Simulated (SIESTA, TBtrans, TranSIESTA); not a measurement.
**Green-function transport: 7 atomic layers of ZnSe(001), Se-terminated, between Pd(100) leads (relaxed at zero bias, lead layers held)**

A study of how the conductance of 7 atomic layers of ZnSe(001), Se-terminated, between Pd(100) leads (relaxed at zero bias, lead layers held) changes with the level of theory. The current runs along the third cell vector; the first and last atoms are layers of the leads.

Method: PBE, numerical atomic orbitals (DZP), PseudoDojo norm-conserving files converted to PSML; other levels are named step by step, in the first sound run; inputs show where later runs differ, in SIESTA 5.4.2, TranSIESTA 5.4.2 and TBtrans 5.4.2.

In doubt: a PseudoDojo file used here is known to give poor structures and forces, which bears on pressures, cells, forces and phonons.

## Step 1: Set-up

The cell holds 33 atoms: 26 Pd, 4 Se and 3 Zn. Its edges and angles: a = 3.940 Å, b = 3.940 Å, c = 36.081 Å, α = 90.0°, β = 90.0°, γ = 90.0°. Regions: left electrode layer, 8 atoms (8 Pd); scattering region, 17 atoms (10 Pd, 4 Se and 3 Zn); right electrode layer, 8 atoms (8 Pd). The structure's axis is c.

## Step 2: Relaxing the channel

Contact distances set the coupling to the leads, so they are relaxed before any transport step; the lead layers are held so that they stay copies of the electrode cell.

RELAX.fdf reads:

```
SystemLabel RELAX
NumberOfAtoms 33
NumberOfSpecies 3
%block ChemicalSpeciesLabel
  1 46 Pd
  2 34 Se
  3 30 Zn
%endblock ChemicalSpeciesLabel
LatticeConstant 1.0 Ang
%block LatticeVectors
  3.940000 0.000000 0.000000
  0.000000 3.940000 0.000000
  0.000000 0.000000 36.081240
%endblock LatticeVectors
AtomicCoordinatesFormat Ang
%block AtomicCoordinatesAndAtomicSpecies
  0.000000 0.000000 0.985000 1
  1.970000 1.970000 0.985000 1
  1.970000 0.000000 2.955000 1
  0.000000 1.970000 2.955000 1
  0.000000 0.000000 4.925000 1
  1.970000 1.970000 4.925000 1
  1.970000 0.000000 6.895000 1
  0.000000 1.970000 6.895000 1
  0.000000 0.000000 8.865000 1
  1.970000 1.970000 8.865000 1
  1.970000 0.000000 10.835000 1
  0.000000 1.970000 10.835000 1
  0.000000 0.000000 12.637221 2
  1.970000 0.000000 14.110021 3
  1.970000 1.970000 15.582820 2
  0.000000 1.970000 17.055620 3
  0.000000 0.000000 18.528420 2
  1.970000 0.000000 20.001219 3
  1.970000 1.970000 21.474019 2
  1.970000 0.000000 23.276240 1
  0.000000 1.970000 23.276240 1
  0.000000 0.000000 25.246240 1
  1.970000 1.970000 25.246240 1
  1.970000 0.000000 27.216240 1
  0.000000 1.970000 27.216240 1
  0.000000 0.000000 29.186240 1
  1.970000 1.970000 29.186240 1
  1.970000 0.000000 31.156240 1
  0.000000 1.970000 31.156240 1
  0.000000 0.000000 33.126240 1
  1.970000 1.970000 33.126240 1
  1.970000 0.000000 35.096240 1
  0.000000 1.970000 35.096240 1
%endblock AtomicCoordinatesAndAtomicSpecies
XC.Functional GGA
XC.Authors PBE
PAO.BasisSize DZP
PAO.EnergyShift 0.01 Ry
PAO.SplitNorm 0.15
Mesh.Cutoff 250 Ry
ElectronicTemperature 800 K
Spin non-polarized
MaxSCFIterations 70
SCF.MustConverge true
SCF.DM.Tolerance 0.001
SCF.H.Tolerance 0.01 eV
SCF.Mixer.Method Pulay
SCF.Mixer.Weight 0.05
SCF.Mixer.History 10
WriteMullikenPop 1
%block kgrid.MonkhorstPack
  5 0 0 0.0
  0 5 0 0.0
  0 0 1 0.0
%endblock kgrid.MonkhorstPack
Diag.ParallelOverK true
MD.TypeOfRun Broyden
MD.Steps 16
MD.MaxForceTol 0.08 eV/Ang
MD.MaxDispl 0.15 Ang
Geometry.Must.Converge false
WriteForces true
WriteMDXmol true
%block Geometry.Constraints
  atom [1 -- 8]
  atom [26 -- 33]
%endblock Geometry.Constraints
```

On the command line:

```
$ OMP_NUM_THREADS=1 mpirun -n 4 siesta RELAX.fdf > relax.out
```

The log of the run:

```text
[set-up: chosen lines alone; mixer, timer, moment and ruler lines and repeats of a warning are left out throughout]
                           *  WELCOME TO SIESTA  *
reinit: Reading from file RELAX.fdf
reinit: System Label: RELAX
Semicore shell(s) with  8 electrons included in the valence for Pd
Semicore shell(s) with 10 electrons included in the valence for Se
Semicore shell(s) with  8 electrons included in the valence for Zn
%block PAO.Basis                 # Define Basis set
# WARNING: This information might be incomplete!
Pd                    5                    # Species label, number of l-shells
 n=4   0   1                         # n, l, Nzeta
   2.568
   1.000
 n=5   0   2                         # n, l, Nzeta
   7.504      5.540
   1.000      1.000
 n=4   1   1                         # n, l, Nzeta
   2.914
   1.000
 n=5   1   1                         # n, l, Nzeta
   7.504
   1.000
 n=4   2   2                         # n, l, Nzeta
   4.908      3.224
   1.000      1.000
Se                    4                    # Species label, number of l-shells
 n=4   0   2                         # n, l, Nzeta
   4.566      3.195
   1.000      1.000
 n=4   1   2                         # n, l, Nzeta
   5.831      4.139
   1.000      1.000
 n=3   2   1                         # n, l, Nzeta
   2.360
   1.000
 n=4   2   1                         # n, l, Nzeta
   5.831
   1.000
Zn                    5                    # Species label, number of l-shells
 n=3   0   1                         # n, l, Nzeta
   2.063
   1.000
 n=4   0   2                         # n, l, Nzeta
   5.524      3.917
   1.000      1.000
 n=3   1   1                         # n, l, Nzeta
   2.281
   1.000
 n=4   1   1                         # n, l, Nzeta
   5.524
   1.000
 n=3   2   2                         # n, l, Nzeta
   3.525      2.132
   1.000      1.000
%endblock PAO.Basis
siesta: System type = bulk
initatomlists: Number of atoms, orbitals, and projectors:     33   623   594
redata: Spin configuration                          = none
redata: Mesh Cutoff                                 =   250.0000 Ry
redata: Max. number of SCF Iter                     =       70
Total number of electrons:   592.000000
siesta: k-grid: Number of k-points = 13
  [ 1 -- 8 ]
  [ 26 -- 33 ]
                        Begin Broyden opt. move =      0
Attempting to read DM from file... Failed...
InitMesh: MESH = 40 x 40 x 360 = 576000
InitMesh: Mesh cutoff (required, used) =   250.000   275.134 Ry
[...]
iscf     Eharris(eV)        E_KS(eV)     FreeEng(eV)     dDmax    Ef(eV) dHmax(eV)
   scf:    1   -68700.670132  -107006.381234  -107006.467590  1.957101 -2.008118**********
   scf:    2  1665421.231551   412343.469259   412343.152002167.787961  6.864906**********
   scf:    3  -177469.130542  -110213.839731  -110214.180927161.633323 -0.835524759.381299
   scf:    4  -106914.749704  -117048.745662  -117049.166387  1.747123 -2.563006712.596249
   scf:    5  -126464.690461  -125837.910830  -125838.673793  3.065572 -3.357513 79.336603
   scf:    6  -123647.666420  -125342.492349  -125343.133336  1.311190 -3.675636180.825411
   scf:    7  -125566.191225  -125467.833593  -125468.501044  0.050829 -3.690375166.255986
   scf:    8  -115053.882509  -123232.072684  -123232.640500  1.676267 -3.049492400.937004
   scf:    9  -125650.428473  -125943.397879  -125944.157811  1.879457 -3.920302 60.449551
   scf:   10  -125839.996360  -125936.766855  -125937.570700  0.145883 -4.015561 74.000636
   scf:   11  -125990.383596  -125964.323216  -125965.145488  0.015797 -4.041969 66.951496
   scf:   12  -121405.004234  -124747.534686  -124747.982222  0.418284 -4.157360283.089197
[... 91 or more further cycles, with the geometry moves between them ...]
   scf:    2    26428.189009   -75342.931672   -75343.263187  4.411377 -1.736402**********
   scf:    3  -125679.054419  -125922.621860  -125923.422526  4.410568 -4.587747 90.493941
   scf:    4  -126048.501127  -126071.638223  -126072.515345  0.122355 -4.570664 24.197362
   scf:    5  -126085.545654  -126080.462151  -126081.345616  0.016227 -4.571850 11.454706
   scf:    6  -126084.012503  -126082.739669  -126083.627201  0.008135 -4.569230  4.777670
   scf:    7  -126083.142557  -126082.972923  -126083.862037  0.003124 -4.567523  3.039932
   scf:    8  -126083.174730  -126083.163670  -126084.054170  0.003042 -4.566312  0.096001
   scf:    9  -126083.142985  -126083.156160  -126084.046440  0.000558 -4.566467  0.624958
   scf:   10  -126083.166193  -126083.162992  -126084.053519  0.000482 -4.566105  0.220724
mix: Pulay -- inversion failed, > SVD [rank/size] 5 / 9
   scf:   11  -126083.158868  -126083.162782  -126084.053485  0.000437 -4.565975  0.218652
   scf:   12  -126083.164003  -126083.163875  -126084.054446  0.000398 -4.566055  0.012961
   scf:   13  -126083.163937  -126083.163909  -126084.054449  0.000082 -4.566073  0.005511
SCF Convergence by DM+H criterion
max |DM_out - DM_in|         :     0.0000818749
max |H_out - H_in|      (eV) :     0.0055109887
SCF cycle converged after 13 iterations
[...]
siesta: E_KS(eV) =          -126083.1639
[...]
Max    0.064699    constrained
[...]
outcoor: Relaxed atomic coordinates (Ang):
[...]
siesta: Final energy (eV):
siesta:  Band Struct. =  -20037.794895
siesta:       Kinetic =   48245.147976
siesta:       Hartree =   69332.791871
siesta:         Edftu =       0.000000
siesta:       Eso     =       0.000000
siesta:    Ext. field =       0.000000
siesta:         Exch. =  -18354.610820
siesta:         Corr. =   -1079.964595
siesta:     Bulk bias =       0.000000
siesta:   Exch.-corr. =  -19434.575415
siesta:  Ion-electron = -190653.714249
siesta:       Ion-ion =  -33572.814091
siesta:       Ekinion =       0.000000
siesta: D3 dispersion =       0.000000
siesta:         Total = -126083.163909
siesta:         Fermi =      -4.566073
[...]
WARNING: BASIS_ENTHALPY and BASIS_HARRIS_ENTHALPY files are deprecated. They will be removed in future releases.
[...]
Job completed
Job completed
```

The job ended after 11 min (4 MPI ranks of Arm Neoverse V1, shared host; peak memory 1.4 GiB).

Relaxation path:

| step | energy less that of the first step (eV) |
| --- | --- |
| 1 | 0.0000 |
| 2 | -0.0374 |
| 3 | -0.1399 |
| 4 | -0.1387 |
| 5 | -0.1520 |

The atoms that moved most (Å):

| atom | dx | dy | dz | length |
| --- | --- | --- | --- | --- |
| Pd20 | 0.000 | 0.000 | 0.090 | 0.090 |
| Pd11 | 0.000 | 0.000 | -0.089 | 0.089 |
| Pd21 | 0.000 | 0.000 | -0.085 | 0.085 |
| Pd12 | 0.000 | 0.000 | 0.085 | 0.085 |
| Pd22 | 0.000 | 0.000 | 0.040 | 0.040 |
| Pd10 | 0.000 | 0.000 | -0.039 | 0.039 |
| Se13 | 0.000 | 0.000 | -0.037 | 0.037 |
| Se19 | 0.000 | 0.000 | 0.037 | 0.037 |

The relaxed structure:

```xyz
33
Lattice="3.9400 0.0000 0.0000 0.0000 3.9400 0.0000 0.0000 0.0000 36.0812" Properties=species:S:1:pos:R:3 pbc="T T T"
Pd    0.0000    0.0000    0.9850
Pd    1.9700    1.9700    0.9850
Pd    1.9700    0.0000    2.9550
Pd    0.0000    1.9700    2.9550
Pd    0.0000    0.0000    4.9250
Pd    1.9700    1.9700    4.9250
Pd    1.9700    0.0000    6.8950
Pd    0.0000    1.9700    6.8950
Pd    0.0000    0.0000    8.8858
Pd    1.9700    1.9700    8.8258
Pd    1.9700    0.0000   10.7462
Pd    0.0000    1.9700   10.9196
Se    0.0000    0.0000   12.6004
Zn    1.9700    0.0000   14.1148
Se    1.9700    1.9700   15.5880
Zn    0.0000    1.9700   17.0559
Se    0.0000    0.0000   18.5234
Zn    1.9700    0.0000   19.9976
Se    1.9700    1.9700   21.5109
Pd    1.9700    0.0000   23.3658
Pd    0.0000    1.9700   23.1916
Pd    0.0000    0.0000   25.2867
Pd    1.9700    1.9700   25.2251
Pd    1.9700    0.0000   27.2145
Pd    0.0000    1.9700   27.2234
Pd    0.0000    0.0000   29.1862
Pd    1.9700    1.9700   29.1862
Pd    1.9700    0.0000   31.1562
Pd    0.0000    1.9700   31.1562
Pd    0.0000    0.0000   33.1262
Pd    1.9700    1.9700   33.1262
Pd    1.9700    0.0000   35.0962
Pd    0.0000    1.9700   35.0962
```

This step gave:

* free energy: -126084.0544 eV
* Fermi energy: -4.566 eV
* orbitals: 623
* largest force component on a free atom: 0.06470 eV/Å
* geometry steps: 6

The path lists 5 of the run's 6 geometries; the energy of the last one is missing from the table. From the first geometry to the last the energy changes by -0.152 eV.

## Step 3: One principal layer of the lead

This step: PBE, numerical atomic orbitals (DZP), PseudoDojo norm-conserving files converted to PSML; periodic bulk run (SIESTA 5.4.2).

System of this step: principal layer of the lead. The structure is cubic, space group Fm-3m (No. 225). Conventional cell: a = 3.940 Å, b = 3.940 Å, c = 3.940 Å, α = 90.00°, β = 90.00°, γ = 90.00°. Pd has 12 Pd at 2.79 Å nearest.

First the electrode alone: a periodic run of one principal layer, saved for the self-energies. Its Fermi level is the reference for all that follows.

ELEC.fdf reads:

```
SystemLabel ELEC
NumberOfAtoms 8
NumberOfSpecies 3
%block ChemicalSpeciesLabel
  1 46 Pd
  2 34 Se
  3 30 Zn
%endblock ChemicalSpeciesLabel
LatticeConstant 1.0 Ang
%block LatticeVectors
  3.940000 0.000000 0.000000
  0.000000 3.940000 0.000000
  0.000000 0.000000 7.880000
%endblock LatticeVectors
AtomicCoordinatesFormat Ang
%block AtomicCoordinatesAndAtomicSpecies
  0.000000 0.000000 0.985000 1
  1.970000 1.970000 0.985000 1
  1.970000 0.000000 2.955000 1
  0.000000 1.970000 2.955000 1
  0.000000 0.000000 4.925000 1
  1.970000 1.970000 4.925000 1
  1.970000 0.000000 6.895000 1
  0.000000 1.970000 6.895000 1
%endblock AtomicCoordinatesAndAtomicSpecies
XC.Functional GGA
XC.Authors PBE
PAO.BasisSize DZP
PAO.EnergyShift 0.01 Ry
PAO.SplitNorm 0.15
Mesh.Cutoff 300 Ry
ElectronicTemperature 300 K
Spin non-polarized
MaxSCFIterations 200
SCF.MustConverge true
SCF.DM.Tolerance 0.0001
SCF.H.Tolerance 0.001 eV
SCF.Mixer.Method Pulay
SCF.Mixer.Weight 0.05
SCF.Mixer.History 10
WriteMullikenPop 1
%block kgrid.MonkhorstPack
  8 0 0 0.0
  0 8 0 0.0
  0 0 12 0.0
%endblock kgrid.MonkhorstPack
Diag.ParallelOverK true
TS.HS.Save true
TS.DE.Save true
```

On the command line:

```
$ OMP_NUM_THREADS=1 mpirun -n 4 siesta ELEC.fdf > dzp.lead.out
```

The log of the run:

```text
[set-up: chosen lines alone; mixer, timer, moment and ruler lines and repeats of a warning are left out throughout]
                           *  WELCOME TO SIESTA  *
reinit: Reading from file ELEC.fdf
reinit: System Label: ELEC
Semicore shell(s) with  8 electrons included in the valence for Pd
Semicore shell(s) with 10 electrons included in the valence for Se
Semicore shell(s) with  8 electrons included in the valence for Zn
%block PAO.Basis                 # Define Basis set
# WARNING: This information might be incomplete!
Pd                    5                    # Species label, number of l-shells
 n=4   0   1                         # n, l, Nzeta
   2.568
   1.000
 n=5   0   2                         # n, l, Nzeta
   7.504      5.540
   1.000      1.000
 n=4   1   1                         # n, l, Nzeta
   2.914
   1.000
 n=5   1   1                         # n, l, Nzeta
   7.504
   1.000
 n=4   2   2                         # n, l, Nzeta
   4.908      3.224
   1.000      1.000
Se                    4                    # Species label, number of l-shells
 n=4   0   2                         # n, l, Nzeta
   4.566      3.195
   1.000      1.000
 n=4   1   2                         # n, l, Nzeta
   5.831      4.139
   1.000      1.000
 n=3   2   1                         # n, l, Nzeta
   2.360
   1.000
 n=4   2   1                         # n, l, Nzeta
   5.831
   1.000
Zn                    5                    # Species label, number of l-shells
 n=3   0   1                         # n, l, Nzeta
   2.063
   1.000
 n=4   0   2                         # n, l, Nzeta
   5.524      3.917
   1.000      1.000
 n=3   1   1                         # n, l, Nzeta
   2.281
   1.000
 n=4   1   1                         # n, l, Nzeta
   5.524
   1.000
 n=3   2   2                         # n, l, Nzeta
   3.525      2.132
   1.000      1.000
%endblock PAO.Basis
siesta: System type = bulk
initatomlists: Number of atoms, orbitals, and projectors:      8   152   144
redata: Spin configuration                          = none
redata: Mesh Cutoff                                 =   300.0000 Ry
redata: Max. number of SCF Iter                     =      200
Total number of electrons:   144.000000
siesta: k-grid: Number of k-points = 424
Attempting to read DM from file... Failed...
InitMesh: MESH = 48 x 48 x 90 = 207360
InitMesh: Mesh cutoff (required, used) =   300.000   360.524 Ry
[...]
iscf     Eharris(eV)        E_KS(eV)     FreeEng(eV)     dDmax    Ef(eV) dHmax(eV)
   scf:    1   -29450.066745   -29485.292289   -29485.331885  0.466571 -4.824968  2.659064
   scf:    2   -29486.029108   -29485.668582   -29485.708199  0.018758 -4.911695  2.321378
   scf:    3   -29487.309479   -29486.851105   -29486.894308  0.125806 -5.512921  0.027051
   scf:    4   -29486.844147   -29486.848242   -29486.892102  0.005801 -5.543916  0.088212
   scf:    5   -29486.850481   -29486.850116   -29486.894755  0.006351 -5.534620  0.002425
   scf:    6   -29486.848281   -29486.849373   -29486.894194  0.002843 -5.549142  0.050518
   scf:    7   -29486.850560   -29486.850156   -29486.894755  0.002949 -5.534422  0.003205
   scf:    8   -29486.850127   -29486.850142   -29486.894756  0.000171 -5.535401  0.000379
mix: Pulay -- inversion failed, > SVD [rank/size] 4 / 7
   scf:    9   -29486.850152   -29486.850147   -29486.894757  0.000037 -5.535517  0.000171
SCF Convergence by DM+H criterion
max |DM_out - DM_in|         :     0.0000367666
max |H_out - H_in|      (eV) :     0.0001705788
SCF cycle converged after 9 iterations
[...]
siesta: E_KS(eV) =           -29486.8501
[...]
Max    0.006461    constrained
[...]
siesta: Final energy (eV):
siesta:  Band Struct. =   -4726.571936
siesta:       Kinetic =    9874.526635
siesta:       Hartree =    5747.681278
siesta:         Edftu =       0.000000
siesta:       Eso     =       0.000000
siesta:    Ext. field =       0.000000
siesta:         Exch. =   -4340.853594
siesta:         Corr. =    -261.008606
siesta:     Bulk bias =       0.000000
siesta:   Exch.-corr. =   -4601.862201
siesta:  Ion-electron =  -22291.705460
siesta:       Ion-ion =  -18215.490399
siesta:       Ekinion =       0.000000
siesta: D3 dispersion =       0.000000
siesta:         Total =  -29486.850147
siesta:         Fermi =      -5.535517
[...]
WARNING: BASIS_ENTHALPY and BASIS_HARRIS_ENTHALPY files are deprecated. They will be removed in future releases.
[...]
Mulliken Atomic Populations:
Atom #   charge [q] valence [e]  Species
     1     0.000000   18.000000  Pd
     2     0.000000   18.000000  Pd
     3     0.000000   18.000000  Pd
     4     0.000000   18.000000  Pd
     5    -0.000000   18.000000  Pd
     6    -0.000000   18.000000  Pd
     7    -0.000000   18.000000  Pd
     8    -0.000000   18.000000  Pd
--------------------
 Total    -0.000000
[...]
Job completed
Job completed
```

Run time: 32 s. Hardware: 4 MPI ranks; peak memory 0.89 GiB.

This step gave:

```
free energy                                    : -29486.8948 eV
Fermi energy                                   : -5.536 eV
orbitals                                       : 152
largest coupling past the next principal layer : 0 eV
```

SIESTA lists orbital radii in bohr. The longest on the lead's atoms, 7.50 bohr, is 3.97 Å, so two such orbitals overlap up to 7.94 Å; the nearest atoms of layers two apart are 10.05 Å apart. The projectors of the pseudopotentials let the Hamiltonian reach a little farther than the overlap.

A principal layer may touch only the next one. The stored Hamiltonian has no element past the next layer.

(Part 1 of 4 ends here.)

[Logs are printed without paths, hosts, clocks, repeated set-up lines and the standing remarks that a program may print on its own settings, such as how far it seeks lower states.]

[Hosts, paths, dates, database ids (printed as entryN), source tags and the programs' standing remarks are cut or masked in the printed files.]

[The hand estimate by Mott's formula is printed only where it lies within 25 % of the full integral.]
